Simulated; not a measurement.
# I(V) of Au(111) / 4.5 Å / 1 layer Cd(0001) / 5.5 Å / Au(111), part 2 of 2

Wanted: I(V), the biased transmission and the potential profile of Au(111) / 4.5 Å / 1 layer Cd(0001) / 5.5 Å / Au(111).

unnamed code; plane-wave DFT, PBE, PAW files; density and current solved under bias between two reservoirs (Landauer), atoms on ideal sites; PAW set soft_1.

So far. Step 2 (With a voltage probe of 100 meV): The biased cycles converged, and the potential of a lead differs from one period to the next by at most 51 meV, more than the few hundredths of an eV wanted.

### 3. Coherent transport alone

The probe is taken away, which leaves coherent transport: elastic scattering and the film's resonances stay, the loss of phase and energy in the film goes, and states bound in the film are filled by rule, by the side they lie on.

File input.yaml:

```yaml
crystal:
  lattice:
    - [2.8837582304, 0.0, 0.0]
    - [-1.4418791152, 2.4974078859, 0.0]
    - [0.0, 0.0, 71.0915747065]
  atoms:
    - { symbol: Au, position: [0.0, 0.0, 0.0984645512] }
    - { symbol: Au, position: [0.3333333333, 0.6666666667, 0.1315849139] }
    - { symbol: Au, position: [0.6666666667, 0.3333333333, 0.1647052765] }
    - { symbol: Au, position: [0.0, 0.0, 0.1978256392] }
    - { symbol: Au, position: [0.3333333333, 0.6666666667, 0.2309460018] }
    - { symbol: Au, position: [0.6666666667, 0.3333333333, 0.2640663645] }
    - { symbol: Au, position: [0.0, 0.0, 0.2971867271] }
    - { symbol: Au, position: [0.3333333333, 0.6666666667, 0.3303070898] }
    - { symbol: Au, position: [0.6666666667, 0.3333333333, 0.3634274524] }
    - { symbol: Au, position: [0.0, 0.0, 0.396547815] }
    - { symbol: Au, position: [0.3333333333, 0.6666666667, 0.4296681777] }
    - { symbol: Cd, position: [0.6666666667, 0.3333333333, 0.4929668178] }
    - { symbol: Au, position: [0.0, 0.0, 0.5703318223] }
    - { symbol: Au, position: [0.3333333333, 0.6666666667, 0.603452185] }
    - { symbol: Au, position: [0.6666666667, 0.3333333333, 0.6365725476] }
    - { symbol: Au, position: [0.0, 0.0, 0.6696929102] }
    - { symbol: Au, position: [0.3333333333, 0.6666666667, 0.7028132729] }
    - { symbol: Au, position: [0.6666666667, 0.3333333333, 0.7359336355] }
    - { symbol: Au, position: [0.0, 0.0, 0.7690539982] }
    - { symbol: Au, position: [0.3333333333, 0.6666666667, 0.8021743608] }
    - { symbol: Au, position: [0.6666666667, 0.3333333333, 0.8352947235] }
    - { symbol: Au, position: [0.0, 0.0, 0.8684150861] }
    - { symbol: Au, position: [0.3333333333, 0.6666666667, 0.9015354488] }
kpoints:
  mp_grid: { grid: [8, 8, 1] }
hamiltonian:
  xc: pbe
  pseudopotentials: { kind: paw, paw: { folder: soft_1 } }
scf:
  occupations: { method: fermi_dirac, width: 0.1 }
  max_iter: 80
output:
  current_voltage:
    leads: [[4, 5], [16, 17]]
    bias: [0.5]
    kmesh: [14, 14]
    de: 0.036
    electrode_ends: [10, 12]
  write_potential: true
  write_density: true
  volumetric_format: npy
```

Run with:

```sh
> dft run input.yaml --threads 4 --pin off --max-ram 15360MiB --backend cpu --events-out ev --progress --plain --runs-dir out
```

Numbers of over 12 decimals in the logs are rounded to 6 here.

The log of the run:

```text
[...]
Crystal: 23 atoms, lattice volume = 511.996 Å³
Basis set: ecut = 420 eV, 9993 PW (Γ)
Bands: 263, of which v1, the nominal top of the filled ones, is band 219 counted from 1 (218 counted from 0)
Symmetry: 6 space group operations
[...]
k-points: 10 of 64 (time reversal used)
[...]
SCF iter   1: F=—  HF=-297584.688536 eV  |F-HF|=—  |Δ(HF+E_count)|=         —  Δρ=5.81e-2  dr2=2.13e1  ethr=3.10e-3  ⟨swp⟩=5.9  Hψ=9301  notcnv=0  defer=120
[...]
SCF iter  10: F=-297579.113879 eV  HF=-297579.113879 eV  |F-HF|=6.00e-9  |Δ(HF+E_count)|=   2.01e-8  Δρ=1.26e-6  dr2=1.77e-8  ethr=2.28e-11  ⟨swp⟩=14.9  Hψ=12649  notcnv=0
SCF 1 converged in 10 iterations: F = -297579.113879 eV  dr2 = 1.77e-8
[...]
bias +0 V, iteration  1: dr2 9.26e-2 eV, mean Fermi level 14.5699 eV
bias +0 V, iteration  2: dr2 2.27e-3 eV, mean Fermi level 14.5607 eV
bias +0 V, iteration  3: dr2 3.42e-4 eV, mean Fermi level 14.5669 eV
bias +0 V, iteration  4: dr2 1.24e-5 eV, mean Fermi level 14.5657 eV
bias +0 V, iteration  5: dr2 1.03e-6 eV, mean Fermi level 14.5661 eV
bias +0 V, iteration  6: dr2 1.24e-7 eV, mean Fermi level 14.5662 eV
bias +0 V, iteration  7: dr2 2.11e-8 eV, mean Fermi level 14.5662 eV
bias +0.5 V, iteration  1: dr2 1.34e2 eV, mean Fermi level 14.5849 eV
bias +0.5 V, iteration  2: dr2 1.78e1 eV, mean Fermi level 14.5569 eV
bias +0.5 V, iteration  3: dr2 1.99e-1 eV, mean Fermi level 14.5553 eV
bias +0.5 V, iteration  4: dr2 1.10e-3 eV, mean Fermi level 14.5554 eV
bias +0.5 V, iteration  5: dr2 6.87e-5 eV, mean Fermi level 14.5548 eV
bias +0.5 V, iteration  6: dr2 5.21e-6 eV, mean Fermi level 14.5549 eV
bias +0.5 V, iteration  7: dr2 8.12e-7 eV, mean Fermi level 14.5550 eV
bias +0.5 V, iteration  8: dr2 9.80e-8 eV, mean Fermi level 14.5550 eV
transmission: 85 of 840 steps passed
transmission: 170 of 840 steps passed
[...]
transmission: 864 of 864 steps passed
[...]
SCF converged after 10 iterations
Free energy (F): -297579.113879 eV
[...]
Internal energy: -297578.818723 eV  (E = F + TS)
E sigma→0 (E₀):  -297578.966301 eV
Entropy (-TS):   -0.295156 eV (-12.833 meV/atom)
Fermi energy:    14.558682 eV
[...]
--- Band table (eV; the first three rows and the last of 10) ---
  k-point 0: bands = [... 215 lower, 12.3445, 12.3508, 12.3508, 12.4949, 12.4949, 12.4991, 12.4991, 12.5732, ... 40 higher]
  k-point 1: bands = [... 215 lower, 12.3482, 12.3649, 12.3709, 12.5199, 12.5238, 12.6032, 12.6070, 12.8130, ... 40 higher]
  k-point 2: bands = [... 215 lower, 12.5373, 12.5685, 12.5720, 12.6650, 12.6687, 13.1671, 13.1799, 13.8876, ... 40 higher]
  k-point 9: bands = [... 215 lower, 16.6803, 16.6817, 16.9203, 16.9241, 16.9935, 16.9965, 17.3384, 17.3427, ... 40 higher]
--- Current–voltage curve ---
[...]
electrodes : end at 30.55 and 40.55 Å
  density    : 280 bands, filled at a thermal energy of 1.000e-1 eV; current at 300 K
[...]
At 0 V the conductance is 2.5191e-6 S, 3.4978e13 S/m².
```

Wall time 5.3 min (4 threads of Arm Neoverse V1, shared host); peak memory 3.4 GiB; 20 min of CPU time.

Numbers from this step:

- conductance at 0 V: 3.50e13 S/m²
- conductance at 0 V per cell: 0.03251 G₀
- current at 0.5 V: 1.09e-6 A
- voltage drop at 0.5 V: 0.4873 V
- I/V at the lowest positive bias, per cell: 0.02808 G₀

Cell area 7.202 Å². Table of current through one cell, I by bias:

```
bias (V)  current through one cell, I (μA)
   0.000                                 0
   0.500                              1.09
```

Curves for up to five of the biases; the window between the two Fermi levels is ±V/2. The transmission per spin, zone mean by energy, zero at the mean Fermi level; read off at these points:

```
energy (eV)     0 V    0.5 V
     -0.540       -   0.0156
     -0.504       -   0.0175
     -0.432       -   0.0172
     -0.396       -  0.00793
     -0.324       -  0.00758
     -0.288  0.0203  0.00886
     -0.216  0.0226   0.0123
     -0.180  0.0238   0.0145
     -0.144  0.0253   0.0171
     -0.072  0.0299   0.0233
     -0.036  0.0316   0.0267
      0.000  0.0329   0.0299
      0.036  0.0337   0.0328
      0.072  0.0341   0.0354
      0.144  0.0337   0.0390
      0.180  0.0331   0.0400
      0.216  0.0325   0.0405
      0.288  0.0323   0.0399
      0.324       -   0.0392
      0.396       -   0.0381
      0.432       -   0.0380
      0.504       -   0.0391
      0.540       -   0.0387
```

Table of open channels of the leads at 0 V, zone mean by energy, zero at the Fermi level:

| energy (eV) | channels left | channels right |
| --- | --- | --- |
| -0.288 | 0.781 | 0.781 |
| -0.252 | 0.842 | 0.842 |
| -0.216 | 0.842 | 0.842 |
| -0.180 | 0.842 | 0.842 |
| -0.144 | 0.811 | 0.811 |
| -0.108 | 0.811 | 0.811 |
| -0.072 | 0.811 | 0.811 |
| -0.036 | 0.811 | 0.811 |
| 0.000 | 0.811 | 0.811 |
| 0.036 | 0.811 | 0.811 |
| 0.072 | 0.811 | 0.811 |
| 0.108 | 0.811 | 0.811 |
| 0.144 | 0.811 | 0.811 |
| 0.180 | 0.811 | 0.811 |
| 0.216 | 0.811 | 0.811 |
| 0.252 | 0.811 | 0.811 |
| 0.288 | 0.811 | 0.811 |

Table of Hartree potential energy less that at 0 V, planar mean, 0.5 V by z:

z (Å), Hartree potential energy less that at 0 V, planar mean, 0.5 V (eV) and a bar from the least value:
```
      0.0     -0.016 ###############
      2.5      0.099 ######################
      5.0      0.210 ############################
      7.5      0.237 ##############################
     10.0      0.238 ##############################
     12.5      0.237 ##############################
     15.0      0.235 ##############################
     17.5      0.234 ##############################
     20.0      0.233 ##############################
     22.5      0.233 ##############################
     25.0      0.233 ##############################
     27.5      0.234 ##############################
     30.0      0.230 ##############################
     32.5      0.200 ############################
     35.0      0.152 #########################
     37.5      0.020 #################
     40.0     -0.245 #
     42.5     -0.256 
     45.0     -0.255 
     47.5     -0.256 
     50.0     -0.256 
     52.5     -0.256 
     55.0     -0.258 
     57.5     -0.259 
     60.0     -0.259 
     62.5     -0.259 
     65.0     -0.258 
     67.5     -0.180 #####
     70.0     -0.066 ############
```

The conductance at 0 V is 3.5e13 S/m², 7.1 % over the 3.3e13 S/m² of the last finished run.

### 4. Outcome

```json
{"conductance at 0 V, with the probe": "3.3e13 S/m²", "current density at 0.5 V, with the probe": "1.45e13 A/m²", "voltage drop at 0.5 V, with the probe": "0.488 V"}
```

**Reading.** With the voltage probe the junction passes 1.4e13 A/m² at 0.5 V and has a conductance of 3.3e13 S/m² at 0 V. With 0.030 G0 per surface cell the junction is in the tunnelling regime. 97.5 % of the bias falls between the cuts in the two leads at 0.5 V, the rest at the reservoirs. The leads' potential fails to repeat by up to 51 meV, more than the few hundredths of an eV wanted. On every other k-point the current with the probe differs by up to 44 % (at 0.5 V), so the mesh isn't converged. On every other k-point the current without the probe differs by up to 46 % (at 0.5 V), so the mesh isn't converged. With the voltage probe the current at 0.5 V is 0.957 times that of coherent transport alone, a difference no larger than the currents' own change on the half mesh. Spin-orbit coupling is left out, which matters for Au. Cd(0001) is compressed by 3.2 % in plane to fit Au(111).

[Logs are printed without paths, hosts, clocks, repeated set-up lines and the standing remarks that a program may print on its own settings, such as how far it seeks lower states.]

[Hosts, paths, dates, database ids (printed as entryN), source tags and the programs' standing remarks are cut or masked in the printed files.]
